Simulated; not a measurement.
# Simulated STM of 1T-CdClI, 2 layers, AB, part 2 of 4

What would an STM show on 1T-CdClI, 2 layers, AB at several biases?

Plane-wave DFT, PBE-D4, built-in PAW (the session's first sound run).

So far. Step 2 (Relaxation): The lattice constant a goes from 4.120 to 4.076 Å.

### 3. Band densities for the images

This step: plane-wave DFT, PBE-D4, built-in PAW; Tersoff-Hamann images.

In the Tersoff-Hamann model the current follows the density of the states between the Fermi level and the bias, at the tip's place. That density is a faint tail, so the mesh is dense, empty bands are added and converged tightly, and narrow windows give the spectrum.

The cell differs from the one that the last finished run ended in (c 46.759 → 26.482 Å).

The input, input.yaml:

```yaml
crystal:
  lattice:
    - [4.075831043, 0.0, 0.0]
    - [-2.0379155215, 3.5297732248, 0.0]
    - [0.0, 0.0, 26.4824123439]
  atoms:
    - { symbol: I, position: [0.6666666667, 0.3333333333, 0.3209677385] }
    - { symbol: Cd, position: [0.0, 0.0, 0.3889506819] }
    - { symbol: Cl, position: [0.3333333333, 0.6666666667, 0.439736251] }
    - { symbol: I, position: [0.0, 0.0, 0.5600595083] }
    - { symbol: Cd, position: [0.3333333333, 0.6666666667, 0.6278301672] }
    - { symbol: Cl, position: [0.6666666667, 0.3333333333, 0.6790322615] }
kpoints:
  mp_grid: { grid: [18, 18, 1] }
hamiltonian:
  xc: pbe
  dispersion: d4
scf:
  occupations: { method: fermi_dirac, width: 0.05 }
  convergence: { dr2_threshold: 1.0e-09 }
  n_extra_bands: 13
efield:
  axis: 3
  dipole_correction: true
  ramp_position: 0.97
  ramp_width: 0.06
output:
  band_densities:
    - { e_range: [-1.0, 0] }
    - { e_range: [-1.5, 0] }
    - { e_range: [-2.5, 0] }
    - { e_range: [0, 1.0] }
    - { e_range: [0, 1.5] }
    - { e_range: [0, 2.5] }
    - { e_range: [-3.0, -2.8] }
    - { e_range: [-2.8, -2.6] }
    - { e_range: [-2.6, -2.4] }
    - { e_range: [-2.4, -2.2] }
    - { e_range: [-2.2, -2.0] }
    - { e_range: [-2.0, -1.8] }
    - { e_range: [-1.8, -1.6] }
    - { e_range: [-1.6, -1.4] }
    - { e_range: [-1.4, -1.2] }
    - { e_range: [-1.2, -1.0] }
    - { e_range: [-1.0, -0.8] }
    - { e_range: [-0.8, -0.6] }
    - { e_range: [-0.6, -0.4] }
    - { e_range: [-0.4, -0.2] }
    - { e_range: [-0.2, 0.0] }
    - { e_range: [0.0, 0.2] }
    - { e_range: [0.2, 0.4] }
    - { e_range: [0.4, 0.6] }
    - { e_range: [0.6, 0.8] }
    - { e_range: [0.8, 1.0] }
    - { e_range: [1.0, 1.2] }
    - { e_range: [1.2, 1.4] }
    - { e_range: [1.4, 1.6] }
    - { e_range: [1.6, 1.8] }
    - { e_range: [1.8, 2.0] }
    - { e_range: [2.0, 2.2] }
    - { e_range: [2.2, 2.4] }
    - { e_range: [2.4, 2.6] }
    - { e_range: [2.6, 2.8] }
    - { e_range: [2.8, 3.0] }
  band_residual_tolerance: 0.0001
  dos: { projected: true, e_range: [-5, 4] }
  write_potential: true
  write_density: true
  volumetric_format: npy
```

Launch:

```
$ dft run input.yaml --threads 4 --pin off --max-ram 6144MiB --backend cpu --events-out ev --progress --plain --runs-dir out
```

Numbers of over 12 decimals in the logs are rounded to 6 here.

What it wrote:

```text
[...]
Crystal: 6 atoms, lattice volume = 380.996 Å³
Basis set: ecut = 420 eV, 7409 PW (Γ)
Bands: 57, of which v1, the nominal top of the filled ones, is band 44 counted from 1 (43 counted from 0)
Symmetry: 6 space group operations
[...]
k-points: 37 of 324 (time reversal used)
[...]
SCF iter   1: F=—  HF=-33700.110376 eV  |F-HF|=—  |Δ(HF+E_count)|=         —  Δρ=7.19e-4  dr2=6.40e-3  ethr=1.77e-3  p=-0.074 e·Å  D=-3.54e-2 V/Å  ΔV_dip=0.94 eV  dr2_dipole=7.81e-4  V_vac-E_F(+/−)=5.72/4.79 eV  ⟨swp⟩=12.1  Hψ=11210  notcnv=0  defer=68
efield: sawtooth ramp at fractional position 0.9700 (set: `efield.ramp_position`, or a place that a band, a saddle search or an elastic batch's reference lends), width 0.0600; the density the first Hamiltonian is built on has a dipole p = -0.074 e·Å; the dipole correction subtracts the counter field D = -3.54e-2 V/Å, which shifts the + side's vacuum level by +0.94 eV against the − side's; the planar-averaged density in the ramp window peaks in size at 1.6e-5 e/Å³
[...]
SCF iter   2: F=—  HF=-33700.113336 eV  |F-HF|=—  |Δ(HF+E_count)|=   2.96e-3  Δρ=4.88e-4  dr2=3.83e-3  ethr=7.27e-6  p=-0.061 e·Å  D=-2.88e-2 V/Å  ΔV_dip=0.76 eV  dr2_dipole=9.00e-4  V_vac-E_F(+/−)=5.55/4.78 eV  ⟨swp⟩=2.8  Hψ=3947  notcnv=0  defer=263
[...]
SCF iter  10: F=-33700.112796 eV  HF=-33700.112796 eV  |F-HF|=1.31e-10  |Δ(HF+E_count)|=   2.66e-9  Δρ=2.31e-7  dr2=2.58e-10  ethr=1.14e-12  p=-0.071 e·Å  D=-3.37e-2 V/Å  ΔV_dip=0.89 eV  dr2_dipole=4.34e-12  V_vac-E_F(+/−)=5.52/4.63 eV  ⟨swp⟩=16.6  Hψ=10204  notcnv=0
SCF 1 converged in 10 iterations: F = -33700.112796 eV  dr2 = 2.58e-10
[...]
SCF converged after 10 iterations
Free energy (F): -33700.112796 eV
[...]
Internal energy: -33700.112796 eV  (E = F + TS)
E sigma→0 (E₀):  -33700.112796 eV
Fermi energy:    0.727312 eV
Dipole field:    D = -0.033714 V/Å  (p = -0.070985 e·Å, saw-weighted, corrected)
Work function:   Φ+ = 5.5249 eV   Φ− = 4.6321 eV
Levels:          The Fermi level and band energies are counted from a zero that moves with the ramp; work functions are not
[...]
--- Band table (eV; the first three rows and the last of 37) ---
  k-point 0: bands = [... 40 lower, -0.6762, -0.6762, -0.2826, -0.2826, 1.6587, 2.4197, 4.0468, 4.5234, ... 9 higher]
  k-point 1: bands = [... 40 lower, -0.8187, -0.6989, -0.4189, -0.3048, 1.7552, 2.4830, 4.1801, 4.6535, ... 9 higher]
  k-point 2: bands = [... 40 lower, -1.1765, -0.7615, -0.7562, -0.3662, 1.9895, 2.6376, 4.4875, 4.9385, ... 9 higher]
  k-point 36: bands = [... 40 lower, -2.1124, -1.7472, -1.5425, -1.1737, 2.5327, 2.9746, 5.3960, 5.6246, ... 9 higher]
--- Band densities, each state counted as filled ---
  window                                       electrons  max residual (eV)  cut levels
  e_range: [-1, 0]                              0.000000                  -           0
  e_range: [-1.5, 0]                            0.913580             3.7e-6           0
  e_range: [-2.5, 0]                            6.882716             3.7e-6           0
  e_range: [0, 1]                               0.006173             1.7e-5           0
  e_range: [0, 1.5]                             0.617284             3.4e-5           0
  e_range: [0, 2.5]                             4.000000             3.5e-5           0
  e_range: [-3, -2.8]                           0.876543             1.4e-6           0
  e_range: [-2.8, -2.6]                         0.888889             2.6e-6           0
  e_range: [-2.6, -2.4]                         1.290123             2.4e-6           0
  e_range: [-2.4, -2.2]                         1.351852             2.4e-6           0
  e_range: [-2.2, -2]                           1.185185             2.3e-6           0
  e_range: [-2, -1.8]                           1.679012             2.8e-6           0
  e_range: [-1.8, -1.6]                         0.851852             2.6e-6           0
  e_range: [-1.6, -1.4]                         0.734568             3.1e-6           0
  e_range: [-1.4, -1.2]                         0.296296             3.7e-6           0
  e_range: [-1.2, -1]                           0.271605             3.4e-6           0
  e_range: [-1, -0.8]                           0.000000                  -           0
  e_range: [-0.8, -0.6]                         0.000000                  -           0
  e_range: [-0.6, -0.4]                         0.000000                  -           0
  e_range: [-0.4, -0.2]                         0.000000                  -           0
  e_range: [-0.2, 0]                            0.000000                  -           0
  e_range: [0, 0.2]                             0.000000                  -           0
  e_range: [0.2, 0.4]                           0.000000                  -           0
  e_range: [0.4, 0.6]                           0.000000                  -           0
  e_range: [0.6, 0.8]                           0.000000                  -           0
  e_range: [0.8, 1]                             0.006173             1.7e-5           0
  e_range: [1, 1.2]                             0.092593             2.5e-5           0
  e_range: [1.2, 1.4]                           0.296296             3.4e-5           0
  e_range: [1.4, 1.6]                           0.444444             1.4e-5           0
  e_range: [1.6, 1.8]                           1.098765             3.5e-5           0
  e_range: [1.8, 2]                             0.641975             3.5e-5           0
  e_range: [2, 2.2]                             0.925926             3.2e-5           0
  e_range: [2.2, 2.4]                           0.493827             2.7e-5           0
  e_range: [2.4, 2.6]                           0.000000                  -           0
  e_range: [2.6, 2.8]                           0.000000                  -           0
  e_range: [2.8, 3]                             0.000000                  -           0
```

It took 46 s on 4 threads of Arm Neoverse N1, shared host; peak memory 1.3 GiB.

The column dr2 measures how far the density is from self-consistency, as an energy; F and HF (Harris–Foulkes) agree once it is small.

This step gave:

| Item | Value |
| --- | --- |
| dipole along the normal | -0.07099 e·Å |
| decay constant at -1.5 V | 1.390 Å⁻¹ |
| decay constant at -2.5 V | 1.518 Å⁻¹ |
| decay constant at +1 V | 1.061 Å⁻¹ |
| decay constant at +1.5 V | 1.056 Å⁻¹ |
| decay constant at +2.5 V | 1.013 Å⁻¹ |
| step between the vacuum levels | 0.8928 eV |
| ionisation energy, upper face | 6.535 eV |
| electron affinity, upper face | 4.593 eV |
| ionisation energy, lower face | 5.642 eV |

Tip height over the top atom over a1 and a2. Constant current at the density 5.868e-06 e/Å^3, sample bias +1.5 V.

Ten even steps from '0' (2.94 Å) to '9' (3.08 Å), each cell a mean:
```
011112222333344443333222111100
111111222222333322222221111111
111111111222222222111111111111
222111111111111111111112222222
222211110000000011112222223332
332211100000000011122333344433
333211000000000112233444455444
433221000000001123344555565554
443221000000012234456666766655
543221000001123345667777777665
543221100011234456778888887765
543211111122345667889999888765
443211111223456778899999988765
432211112234567789999999987765
432211122345667889999999887654
322111223445678899999998876654
221111223456678899999988766543
211112233456678888888877655432
111112234456677888887766554322
111112233455667777766655433221
001112233445556666655544322111
001112233344455555544433221110
```
Columns: a1 from 0 to 0.967; rows upwards: a2 from 0 to 0.967.

Tip height over the top atom over a1 and a2. Constant current at the density 2.517e-07 e/Å^3, sample bias +1.5 V.

Ten even steps from '_' (4.478 Å) to '@' (4.528 Å), each cell a mean:
```
::::::::::--------------------------------------::::::::::::
::::::::::::::::::::------------------::::::::::::::::::::::
::::::::::::::::::::::::::::::::::::::::::::::::::::::::::::
----::::::::::......................::::::::::--------------
------::::::......____________......::::::------------------
==----::::......______________......::::----================
==----::::....________________....::----======++++++++++++==
====--::::....______________....::----====++++********++++++
====--::::....__________....::::--====++******######******++
++==--::::....________....::----==++++**##############****++
++==--::::....____......::----==++****####%%%%%%%%%%####**++
++==--::::..........::::--==++****##%%%%%%@@@@@@%%%%####**++
====--::::......::::----==++****##%%%%@@@@@@@@@@%%%%####**++
==----::::::::::::----==++****##%%%%@@@@@@@@@@@@%%%%####**++
==----::::::::::----==++****##%%%%@@@@@@@@@@@@@@%%%%##**++++
==----::::::::----==++++**####%%@@@@@@@@@@@@@@%%%%##****++==
----::::::::----====++****##%%%%%%@@@@@@@@%%%%%%##****++====
----::::::----====++++**######%%%%%%%%%%%%%%####****++====--
--::::::------====++++****######%%%%%%%%######****++====----
::::::::------====++++++******########******++++++====----::
::::::::------======++++++++**********++++++======------::::
::::::::--------==========++++++++++++========--------::::::
```
Columns: a1 from 0 to 0.967; rows upwards: a2 from 0 to 0.967.

Tip height over the top atom over a1 and a2. Constant current at the density 1.234e-08 e/Å^3, sample bias -1.5 V.

Ten even steps from '_' (4.471 Å) to '@' (4.542 Å), each cell a mean:
```
______......::::--------============------::::::......______
____........::::::::::--------------::::::::::........______
..............::::::::::::::::::::::::::....................
::::..........................................::::::::::::::
::::::::..........____________..........::::::::::::::::::::
----::::::....__________________....::::::------------------
==----::::....________________....::::----========++========
====--::::..________________....::----====++++++++**++++++==
====--::::..______________..::::--==++++******######******++
++==--::::..__________....::--====++****################**++
++==--::::....____......::--==++++**####%%%%%%%%%%%%####****
++==--::::..........::----==++**####%%%%@@@@@@@@%%%%%%##****
++==--::::........::----==++**####%%@@@@@@@@@@@@@@%%%%##**++
==----::::......::::--==++**####%%@@@@@@@@@@@@@@@@%%####**++
==--::::......::::--==++**####%%@@@@@@@@@@@@@@@@%%%%##**++==
--::::......::::--====++**##%%%%@@@@@@@@@@@@@@%%%%##****++==
::::........::::--==++****##%%%%@@@@@@@@@@@@%%%%##****++==--
::..........::----==++****##%%%%%%%%@@%%%%%%####**++++==--::
............::----==++****####%%%%%%%%%%######**++====--::::
______......::----==++++****############****++++==----::....
________....::----====++++************++++++====--::::....__
______......::::----====++++++++++++++======----::::....____
```
Columns: a1 from 0 to 0.967; rows upwards: a2 from 0 to 0.967.

Tip height over the top atom over a1 and a2. Constant current at the density 3.460e-07 e/Å^3, sample bias -2.5 V.

Ten even steps from '_' (4.35 Å) to '@' (4.65 Å), each cell a mean:
```
________....::----========++++++++======----::::....________
______....::::::------==============------::::......________
..........::::::::------------------::::::::::..............
::::::::::::::::::::::::::::::::::::::::::::::::::::::::::::
::::::::::::::::::::::::::::::::::::::::::::::::::--------::
--------::::::::::..........::::::::::----------==========--
====------::::::............::::::----========++++++++++++==
++====----::::::..........::::----====++++++************++++
++++====--::::::......::::::--====++++******##########******
**++====--::::::..::::::----==++++****######%%%%%%########**
**++====--::::::::::::----==++++**####%%%%%%%%%%%%%%%%####**
**++==----::::::::::--====++****##%%%%%%@@@@@@@@@@%%%%####**
++++==--::::::::::----==++****##%%%%@@@@@@@@@@@@@@%%%%####**
++==----::::::::----==++****##%%%%@@@@@@@@@@@@@@@@%%%%##****
==----::::::::::--====++**##%%%%@@@@@@@@@@@@@@@@@@%%####**++
==--::::::::::----==++****##%%%%@@@@@@@@@@@@@@@@%%####**++==
--::::....::::----==++**####%%%%@@@@@@@@@@@@%%%%####**++==--
::..........::--====++**####%%%%%%@@@@@@%%%%%%##****++==--::
....____....::--==++++**####%%%%%%%%%%%%%%####****++==--::::
________....::--====++****################****++====--::....
________....::--====++++******######******++++==--::::..____
________....::----====++++**********++++++====--::::..______
```
Columns: a1 from 0 to 0.967; rows upwards: a2 from 0 to 0.967.

Density over a1 and a2. Constant height 4.5 Å over the top atom, sample bias +2.5 V.

Ten even steps from '_' (4.33 × 1e-6 e/Å³) to '@' (5.11 × 1e-6 e/Å³), each cell a mean:
```
------------------------------------------------------------
----------------------::::::::::::--------------------------
----------::::::::::::::::::::::::::::::::::----------------
--------::::::......................::::::::----------------
--------::::......____________......::::::------============
==----::::......______________......::::----========++======
==----::::....________________....::----====++++++++++++++==
====--::::..________________....::----==++++++**********++++
====--::....______________..::::--====++******######******++
====--::....__________....::::--==++++**##############****++
====--::::....____......::----==++****##%%%%%%%%%%%%####**++
====--::::..........::::--==++++**##%%%%%%@@@@@@%%%%####**++
====--::::::....::::----==++****##%%%%@@@@@@@@@@@@%%####**++
==----::::::::::::----==++****##%%%%@@@@@@@@@@@@@@%%####**++
==------::::::----====++****##%%%%@@@@@@@@@@@@@@%%%%##**++++
==------::------====++****##%%%%@@@@@@@@@@@@@@%%%%####**++==
==------------====++++**####%%%%@@@@@@@@@@@@%%%%####**++++==
--------------====++****####%%%%%%%%%%%%%%%%####****++++====
------------======++******######%%%%%%########****++++====--
------------======++++********########********++++======----
------------========++++++++**********++++++++======--------
--------------============++++++++++++==========------------
```
Columns: a1 from 0 to 0.967; rows upwards: a2 from 0 to 0.967.

(Continued in part 3 of 4.)

[Logs are printed without paths, hosts, clocks, repeated set-up lines and the standing remarks that a program may print on its own settings, such as how far it seeks lower states.]

[Hosts, paths, dates, database ids (printed as entryN), source tags and the programs' standing remarks are cut or masked in the printed files.]
